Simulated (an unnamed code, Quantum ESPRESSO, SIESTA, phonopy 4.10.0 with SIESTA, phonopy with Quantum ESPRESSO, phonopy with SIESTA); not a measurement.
# Be2Al (Fm-3m): what a setting does to phonons from forces, part 3 of 3

Aim: how the phonons of Be2Al (Fm-3m) from displaced cells move with one setting.

Quantum ESPRESSO 7.5; DFT LDA, plane waves, GBRV ultrasoft pseudopotentials (first level; the others are named where they enter).

So far, highest optical zone-centre mode (no LO-TO term) (cm⁻¹): step 5 (from forces to phonons, Quantum ESPRESSO LDA (own cell)) 492; step 7 (force constants by phonopy, cutoff 600 Ry) 493; step 10 (from forces to phonons, cutoff 80 Ry) 484; step 13 (force constants by phonopy, cutoff 150 Ry) 494; step 16 (from forces to phonons, cutoff 250 Ry) 493.

The structure was built from a prototype and need not be the compound's stable phase.

### Step 18. Forces on displaced atoms, cutoff 400 Ry

Level of this step: DFT LDA, numerical atomic orbitals (DZP), PseudoDojo norm-conserving pseudopotentials converted to PSML (SIESTA).

Contents of forces.py:

```python
import os
import numpy as np
from ase.io import read, write
from ase.units import Rydberg
from ase.calculators.siesta import Siesta
from ase.calculators.siesta.parameters import Species
from glob import glob

def calculator(label):
    return Siesta(label='siesta', directory=label, command='mpirun -n 4 siesta < PREFIX.fdf > PREFIX.out', xc='PW92', basis_set='DZP',
                  energy_shift=0.02 * Rydberg, mesh_cutoff=400 * Rydberg, spin='non-polarized', pseudo_path=os.path.abspath('pseudo'), symlink_pseudos=True,
                  species=[Species(symbol=e, basis_set='DZP', pseudopotential=e + '.psml') for e in ['Be', 'Al']],
                  fdf_arguments={'kgrid.MonkhorstPack': ['14 0 0 0.0', '0 14 0 0.0', '0 0 14 0.0'], 'SCF.DM.Tolerance': 1e-6, 'MaxSCFIterations': 200, 'SCF.MustConverge': True,
                                 'ElectronicTemperature': '0.1 eV', 'SCF.Mixer.Weight': 0.2, 'SCF.Mixer.History': 8, 'Diag.ParallelOverK': True, 'PAO.Polarization.NonPerturbative': True})

forces = []
for name in sorted(glob('POSCAR-*')):
    atoms = read(name, format='vasp')
    atoms.calc = calculator(name.replace('POSCAR', 'disp'))
    forces.append(atoms.get_forces())
    print(name, 'energy', round(atoms.get_potential_energy(), 6), 'eV  largest force', round(float(abs(forces[-1]).max()), 5), 'eV/A', flush=True)
np.save('forces.npy', np.array(forces))
```

Contents of POSCAR:

```
Be Al
 1.0000000000000000
     0.0000000000000000    2.6965833000000017    2.6965833000000003
     2.6965832999999999    0.0000000000000000    2.6965833000000003
     2.6965832999999999    2.6965833000000008    0.0000000000000000
 Be  Al 
   2   1
Direct
  0.2500000000000000  0.2500000000000001  0.2500000000000000
  0.7500000000000001  0.7500000000000000  0.7499999999999998
  0.0000000000000000  0.0000000000000000  0.0000000000000000
```

Contents of displace.py:

```python
import phonopy
from phonopy.interface.calculator import read_crystal_structure, write_supercells_with_displacements

cell, info = read_crystal_structure('POSCAR', interface_mode='vasp')
ph = phonopy.Phonopy(cell, supercell_matrix=[1, 1, 1], primitive_matrix='P')
ph.generate_displacements(distance=0.02)
write_supercells_with_displacements('vasp', ph.supercell, ph.supercells_with_displacements)
ph.save('phonopy_disp.yaml')
print(len(ph.supercells_with_displacements), 'displaced supercells of', len(ph.supercell), 'atoms')
```

The run is started by

```bash
$ python displace.py
$ python forces.py
```

The log of the run:

```text
POSCAR-001 energy -813.405738 eV  largest force 0.0679 eV/A
POSCAR-002 energy -813.40449 eV  largest force 0.13494 eV/A
```

The largest force components lie between 0.068 and 0.13 eV/Å.

### Step 19. From forces to phonons, cutoff 400 Ry

Contents of phonons.py:

```python
import numpy as np
import phonopy

ph = phonopy.load('phonopy_disp.yaml', produce_fc=False, is_nac=False)
f = np.load('forces.npy')
ph.forces = f - f.mean(axis=1, keepdims=True)
ph.produce_force_constants()
ph.symmetrize_force_constants()
ph.run_qpoints([[0, 0, 0]])
print('THz', np.round(ph.qpoints.frequencies[0], 3))
ph.set_irreps([0, 0, 0], degeneracy_tolerance=0.05)
ph.show_irreps()
```

The run is started by

```bash
$ python phonons.py
```

The log of the run:

```text
THz [-0.    -0.     0.     7.321  7.321  7.321 14.692 14.692 14.692]

-------------------------------
  Irreducible representations
-------------------------------
q-point: [0. 0. 0.]
Point group: m-3m
Point group at q-point: m-3m

Original rotation matrices:

     1         2         3         4         5         6
 --------  --------  --------  --------  --------  --------
  1  0  0  -1  0  0   1  1  1  -1 -1 -1   0  1  0   0 -1  0
  0  1  0   0 -1  0   0  0 -1   0  0  1   1  0  0  -1  0  0
  0  0  1   0  0 -1  -1  0  0   1  0  0  -1 -1 -1   1  1  1

     7         8         9        10        11        12
 --------  --------  --------  --------  --------  --------
[...]
13        14        15        16        17        18
 --------  --------  --------  --------  --------  --------
[...]
37        38        39        40        41        42
[...]
43        44        45        46        47        48
[...]
Transformation matrix:

 0.000  0.500  0.500
 0.500  0.000  0.500
 0.500  0.500  0.000

[...]
C4        S4       C4^2       sgh       C2        sgd
[...]
C4^2       sgh       C2        sgd       C3        S6
[...]
C2        sgd       C3        S6        C4        S4
[...]
C3        S6        C2        sgd       C3        S6
[...]
C4        S4        C3        S6        C4        S4
[...]
C3        S6        C2        sgd       C3        S6
 --------  --------  --------  --------  --------  --------
[...]
C2        sgd       C3        S6        C4        S4
 --------  --------  --------  --------  --------  --------
[...]
0  0 -1   0  0  1   0  0 -1   0  0  1   0  0 -1   0  0  1
  0 -1  0   0  1  0  -1  0  0   1  0  0   0  1  0   0 -1  0

Character table:

  1 (  -0.000): T1u
    ( 3,   0.0) ( 3, 180.0) ( 1,   0.0) ( 1, 180.0) ( 1, 180.0) ( 1,   0.0)
    ( 1,   0.0) ( 1, 180.0) ( 1, 180.0) ( 1,   0.0) ( 1, 180.0) ( 1,   0.0)
    ( 1, 180.0) ( 1,   0.0) ( 1, 180.0) ( 1,   0.0) ( 0,   0.0) ( 0,   0.0)
[...]
4 (   7.321): T2g
[...]
7 (  14.692): T1u
[...]
( 0,   0.0) ( 0,   0.0) ( 1, 180.0) ( 1,   0.0) ( 0,   0.0) ( 0,   0.0)
    ( 1, 180.0) ( 1,   0.0) ( 0,   0.0) ( 0,   0.0) ( 1,   0.0) ( 1, 180.0)
```

The highest optical mode goes from 491.7 cm⁻¹ in the first run to 490.1 cm⁻¹ in the same cell.

### Step 20. The two compared: Quantum ESPRESSO LDA GBRV ultrasoft 45 (own cell) and SIESTA LDA DZP, grid 400 Ry

Worked out from the results:

```yaml
root_mean_square_difference: 23.19 cm⁻¹
largest_difference: 32.75 cm⁻¹
```

Optical modes, paired by symmetry label. Frequencies side by side, by row:

| q (reciprocal lattice) | mode | Quantum ESPRESSO LDA GBRV ultrasoft 45 (own cell) (cm⁻¹) | SIESTA LDA DZP, grid 400 Ry (cm⁻¹) |
| --- | --- | --- | --- |
| 0 0 0 | 4 | 276.9 | 244.2 |
| 0 0 0 | 5 | 276.9 | 244.2 |
| 0 0 0 | 6 | 276.9 | 244.2 |
| 0 0 0 | 7 | 491.7 | 490.1 |
| 0 0 0 | 8 | 491.7 | 490.1 |
| 0 0 0 | 9 | 491.7 | 490.1 |

The largest difference on the solved modes is 32.8 cm⁻¹, 6.7 % of the first level's highest frequency, on a mode that goes from 277 to 244 cm⁻¹.

### Step 21. All levels side by side

Results are set side by side.

Optical modes at the zone centre, no LO-TO term. Levels:

```csv
level,volume (Å³/atom),highest (cm⁻¹),median (cm⁻¹),lowest optical (cm⁻¹),imaginary modes
Quantum ESPRESSO LDA GBRV ultrasoft 45 (own cell),13.07,491.7,384.3,276.9,0
"SIESTA LDA DZP, grid 600 Ry",13.07,492.8,377.6,262.5,0
"SIESTA LDA DZP, grid 80 Ry",13.07,483.7,266.1,48.5,0
"SIESTA LDA DZP, grid 150 Ry",13.07,493.5,385.6,277.7,0
"SIESTA LDA DZP, grid 250 Ry",13.07,493.4,381.6,269.9,0
"SIESTA LDA DZP, grid 400 Ry",13.07,490.1,367.1,244.2,0
```

The highest mode spans 483.7 to 493.5 cm⁻¹ over the rows.

### Step 22. What came out

| Item | Value |
| --- | --- |
| space group after relaxation | Fm-3m |
| highest and lowest optical mode, Quantum ESPRESSO LDA GBRV ultrasoft 45 (own cell) | 492 and 277 cm⁻¹ |
| highest and lowest optical mode, SIESTA LDA DZP, grid 600 Ry | 493 and 262 cm⁻¹ |
| highest and lowest optical mode, SIESTA LDA DZP, grid 80 Ry | 484 and 48 cm⁻¹ |
| highest and lowest optical mode, SIESTA LDA DZP, grid 150 Ry | 494 and 278 cm⁻¹ |
| highest and lowest optical mode, SIESTA LDA DZP, grid 250 Ry | 493 and 270 cm⁻¹ |
| highest and lowest optical mode, SIESTA LDA DZP, grid 400 Ry | 490 and 244 cm⁻¹ |
| highest optical zone-centre mode (no LO-TO term) (first level) | 491.7 cm⁻¹ |

No other member holds the modes within 5 cm⁻¹ of grid 600 Ry; the nearest moves one by 7.3 cm⁻¹, so the series doesn't show convergence. Against the plane-wave reference grid 600 Ry misses by 2.1 % of its highest frequency (root mean square), an offset that the series doesn't resolve (program, basis, potentials); grid 150 Ry comes nearer, at 0.28 %. With Quantum ESPRESSO LDA the optical modes of Be2Al at the zone centre run from 277 to 492 cm⁻¹, so it is stable at Γ. No row of the table has an imaginary mode at the zone centre; other wavevectors were not solved. All members share one cell. These are harmonic frequencies at zero temperature: anharmonic shifts and linewidths and thermal expansion are left out. In a metal the frequencies hang on the k mesh and the smearing, most of all near Kohn anomalies. The runs are without spin polarisation, although the cell has an odd electron count or an open d or f shell, so a magnetic state was not tested. The unnamed code's run uses PAW files made for PBE under another functional. The structure is a hypothetical one, built on a prototype. The electrons are smeared by 0.1 eV in the forces, which acts like an electron temperature; in a metal or semimetal, modes can move by several per cent with it and with the k mesh.

[Host names and launcher messages were left out of these logs when they were recorded.]

[Logs are printed without paths, hosts, clocks, repeated set-up lines and the standing remarks that a program may print on its own settings, such as how far it seeks lower states.]

[Hosts, paths, dates, database ids (printed as entryN), source tags and the programs' standing remarks are cut or masked in the printed files.]
